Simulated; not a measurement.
# GeS (puckered monolayer (GeS type)): band edges against the vacuum level, part 2 of 2

Aim: where the band edges of GeS (puckered monolayer (GeS type)) lie below the vacuum, level by level.

Density functionals and G0W0, plane waves, PAW, Coulomb interaction cut off across the vacuum. Known limits of the many-body steps: not at the basis limit; coarse mesh for a sheet; no spin-orbit coupling.

So far. Step 3 (HSE06, 6×6×1 mesh): The gap stands +0.60 eV against LDA. Step 4 (PBE0, 6×6×1 mesh): The gap stands +1.19 eV against LDA.

## Step 5: G0W0@LDA, 197 bands, 6×6×1 mesh

G0W0 replaces the xc potential by the self-energy, built once from these orbitals. Only a window of levels is corrected, while the sums run over the empty bands that the input names.

This step: G0W0 on LDA, plane waves, PAW.

Contents of input.yaml:

```yaml
crystal:
  lattice:
    - [3.9697421728, 0.0, 0.0]
    - [0.0, 3.7053960299, 0.0]
    - [0.0, 0.0, 28.0]
  atoms:
    - { symbol: Ge, position: [0.0914255249, 0.0, 0.5428873897] }
    - { symbol: S, position: [0.5085744751, 0.5, 0.5407494263] }
    - { symbol: Ge, position: [0.5914255249, 0.5, 0.4571126103] }
    - { symbol: S, position: [0.0085744751, 0.0, 0.4592505737] }
  periodic: [true, true, false]
kpoints:
  mp_grid: { grid: [6, 6, 1] }
hamiltonian:
  xc: lda
scf:
  occupations: { method: fixed }
gw:
  n_empty_bands: 177
  ecut_chi: 33.0
  qp_bands: [v2, c2]
  qp_kpoints: band_edges
  screening: { model: contour_deformation }
```

Started as:

```bash
> dft run input.yaml --threads 3 --pin off --max-ram 92160MiB --backend cuda --events-out ev --progress --plain --runs-dir out --devices 1 --max-vram 13GiB  # rebuilt from the run's record
```

Numbers of over 12 decimals in the logs are rounded to 6 here.

The program printed:

```text
GPUs: using 1 of 1 available (devices: 1).
[...]
GPU FFT provider: cuFFT
GPU libraries: cuBLAS 13.8.2, cuFFT 12.4.0, cuSOLVER 12.3.4
Crystal: 4 atoms, lattice volume = 411.865 Å³
Basis set: ecut = 420 eV, 8021 PW (Γ)
Bands: 24, of which v1, the nominal top of the filled ones, is band 20 counted from 1 (19 counted from 0)
Symmetry: 4 space group operations
[...]
k-points: 16 of 36 (time reversal used)
[...]
1    22     -1.7076    -8.9363    -3.7532   -13.7761  0.7240    -0.5644    -0.6210  root
[...]
12    19     -5.1927   -15.1189     0.7605   -14.6482  0.7357    -4.9048    -4.9029  root
    12    20     -5.1927   -15.1189     0.7605   -14.6482  0.7357    -4.9048    -4.9029  root
    12    21     -2.8320   -10.2944    -2.7947   -14.0746  0.7419    -1.8121    -1.8464  root
    12    22     -2.8320   -10.2944    -2.7947   -14.0746  0.7419    -1.8121    -1.8464  root
[key lines of the parts left out:]
SCF converged after 8 iterations
Free energy (F): -10171.227277 eV
Fermi energy:    -4.816026 eV
```

The job ended after 32 s (1 × NVIDIA H100 80GB HBM3 (shared by 6 runs) with 3 threads of AMD EPYC 7R13 (Zen 3), shared host; peak memory 1.7 GiB).

This step gave:

```yaml
bands_summed: 197
plane_waves_in_the_screening_matrix: 183
g0w0_gap_on_the_mesh: 1.911 eV
k_of_the_valence_top: 0.3333, 0, 0
k_of_the_conduction_bottom: 0, 0, 0
starting_gap_on_the_mesh: 1.510 eV
least_direct_g0w0_gap_on_the_computed_points: 2.316 eV
```

The gap on the mesh goes from 1.51 eV to 1.91 eV, a correction of +0.40 eV. Between the two edge states, bare exchange in place of the xc potential would open the gap by 4.56 eV, and correlation takes back 4.16 eV. The start differs from the 1.17 eV found before because this mesh misses an edge.

## Step 6: G0W0@LDA, 521 bands, 6×6×1 mesh

Bands and screening cutoff are moved together, since each hides the error of the other.

input.yaml, as its differences from that of step 5:

```diff
@@ -18,4 +18,4 @@
 gw:
-  n_empty_bands: 177
-  ecut_chi: 33.0
+  n_empty_bands: 501
+  ecut_chi: 66.0
   qp_bands: [v2, c2]
```

The program printed:

```text
GPUs: using 1 of 1 available (devices: 1).
[...]
GPU FFT provider: cuFFT
GPU libraries: cuBLAS 13.8.2, cuFFT 12.4.0, cuSOLVER 12.3.4
Crystal: 4 atoms, lattice volume = 411.865 Å³
Basis set: ecut = 420 eV, 8021 PW (Γ)
Bands: 24, of which v1, the nominal top of the filled ones, is band 20 counted from 1 (19 counted from 0)
Symmetry: 4 space group operations
[...]
k-points: 16 of 36 (time reversal used)
[...]
1    22     -1.7076    -8.9363    -4.0575   -13.7761  0.7189    -0.8992    -0.9253  root
[...]
12    19     -5.1927   -15.1189     0.4341   -14.6482  0.7290    -5.2293    -5.2293  root
    12    20     -5.1927   -15.1189     0.4341   -14.6482  0.7290    -5.2293    -5.2293  root
    12    21     -2.8320   -10.2944    -3.0851   -14.0746  0.7352    -2.1220    -2.1368  root
    12    22     -2.8320   -10.2944    -3.0851   -14.0746  0.7352    -2.1220    -2.1368  root
[key lines of the parts left out:]
SCF converged after 8 iterations
Free energy (F): -10171.227277 eV
Fermi energy:    -4.816026 eV
```

Run time: 83 s. Hardware: 1 × NVIDIA H100 80GB HBM3 (shared by 6 runs) with 3 threads; peak memory 3 GiB.

This step gave:

```
bands summed                                 : 521
plane waves in the screening matrix          : 533
G0W0 gap on the mesh                         : 2.081 eV
k of the valence top                         : 0.3333, 0, 0
k of the conduction bottom                   : 0, 0, 0
starting gap on the mesh                     : 1.510 eV
least direct G0W0 gap on the computed points : 2.409 eV
```

Against the run with 6×6×1 mesh, 177 empty bands, screening to 33 eV, the gap moves by +0.17 eV.

## Step 7: G0W0@LDA, 1098 bands, 6×6×1 mesh

input.yaml, as its differences from that of step 6:

```diff
@@ -17,5 +17,6 @@
   occupations: { method: fixed }
+  convergence: { dr2_threshold: 1.0e-10 }
 gw:
-  n_empty_bands: 501
-  ecut_chi: 66.0
+  n_empty_bands: 1078
+  ecut_chi: 110.0
   qp_bands: [v2, c2]
```

The program printed:

```text
GPUs: using 1 of 1 available (devices: 1).
[...]
GPU FFT provider: cuFFT
GPU libraries: cuBLAS 13.8.2, cuFFT 12.4.0, cuSOLVER 12.3.4
Crystal: 4 atoms, lattice volume = 411.865 Å³
Basis set: ecut = 420 eV, 8021 PW (Γ)
Bands: 24, of which v1, the nominal top of the filled ones, is band 20 counted from 1 (19 counted from 0)
Symmetry: 4 space group operations
[...]
k-points: 16 of 36 (time reversal used)
[...]
1    22     -1.7074    -8.9363    -4.2426   -13.7761  0.7162    -1.0938    -1.1103  root
[...]
12    19     -5.1926   -15.1189     0.2154   -14.6482  0.7269    -5.4495    -5.4479  root
    12    20     -5.1926   -15.1189     0.2154   -14.6482  0.7269    -5.4495    -5.4479  root
    12    21     -2.8318   -10.2944    -3.2866   -14.0746  0.7332    -2.3312    -2.3382  root
    12    22     -2.8318   -10.2944    -3.2866   -14.0746  0.7332    -2.3312    -2.3382  root
[key lines of the parts left out:]
SCF converged after 10 iterations
Free energy (F): -10171.227277 eV
Fermi energy:    -4.815889 eV
```

The job ended after 3.3 min (1 × NVIDIA H100 80GB HBM3 (shared by 6 runs) with 3 threads; peak memory 6.2 GiB; 5.5 min of CPU time).

Numbers from this step:

```
bands summed                                 : 1098
plane waves in the screening matrix          : 1103
G0W0 gap on the mesh                         : 2.218 eV
k of the valence top                         : 0.3333, 0, 0
k of the conduction bottom                   : 0, 0, 0
starting gap on the mesh                     : 1.510 eV
least direct G0W0 gap on the computed points : 2.495 eV
```

Against the run with 6×6×1 mesh, 501 empty bands, screening to 66 eV, the gap moves by +0.14 eV.

## Step 8: Edges on one scale

Energies in eV below the vacuum level of the top face. Times are wall times on 1 × NVIDIA H100 80GB HBM3 (shared by 6 runs) with 3 threads of AMD EPYC 7R13 (Zen 3), shared host, good to a factor of about two.

```csv
level,mesh,ionisation potential,electron affinity,difference,time
LDA,6×6×1,4.68,3.51,1.17,16 s
HSE06,6×6×1,4.72,2.95,1.77,42 s
PBE0,6×6×1,5.01,2.64,2.36,35 s
"G0W0@LDA, 197 bands",6×6×1,4.47,2.56,1.91,32 s
"G0W0@LDA, 521 bands",6×6×1,4.83,2.75,2.08,83 s
"G0W0@LDA, 1098 bands",6×6×1,5.09,2.87,2.22,3.3 min
```

## Step 9: Outcome

- LDA: IP 4.68 eV, EA 3.51 eV
- HSE06: IP 4.72 eV, EA 2.95 eV
- PBE0: IP 5.01 eV, EA 2.64 eV
- G0W0@LDA, 1098 bands (short of the band limit): IP 5.09 eV, EA 2.87 eV
- estimated G0W0 limit: IP 5.32 eV, EA 2.98 eV
- known limits: not at the basis limit; coarse mesh for a sheet; no spin-orbit coupling

From 197 to 1098 bands the ionisation potential grows by +0.61 eV while the gap changes by +0.31 eV. A line in one over the bands estimates limits of 5.32 eV and 2.98 eV; the pair below gives 5.05 eV for the first, so the estimate is still climbing and is likely low. The 6×6×1 mesh misses a band edge: over a band path and the mesh of a run apart the LDA gap is 1.17 eV, so the G0W0 gap over the zone may lie about 0.34 eV below its value on the mesh. Absolute G0W0 levels, the valence edge above all, usually converge more slowly with bands than the gap, and all values hold for this one mesh. The mesh in the plane is coarse for a sheet; gap and any exciton binding can still move on denser ones. The many-body steps are scalar-relativistic: spin-orbit coupling is not in them.

[Paths, hosts, dates, memory and timing lines, banners, echoed tables and standing remarks are left out of the program output.]

[Logs are printed without paths, hosts, clocks, repeated set-up lines and the standing remarks that a program may print on its own settings, such as how far it seeks lower states.]

[Runs of the session that timed out or met a known fault of the program may be left out.]

[Cells called generated may have been cut or substituted from an entry of the Crystallography Open Database or the Materials Project.]

[Hosts, paths, dates, database ids (printed as entryN), source tags and the programs' standing remarks are cut or masked in the printed files.]
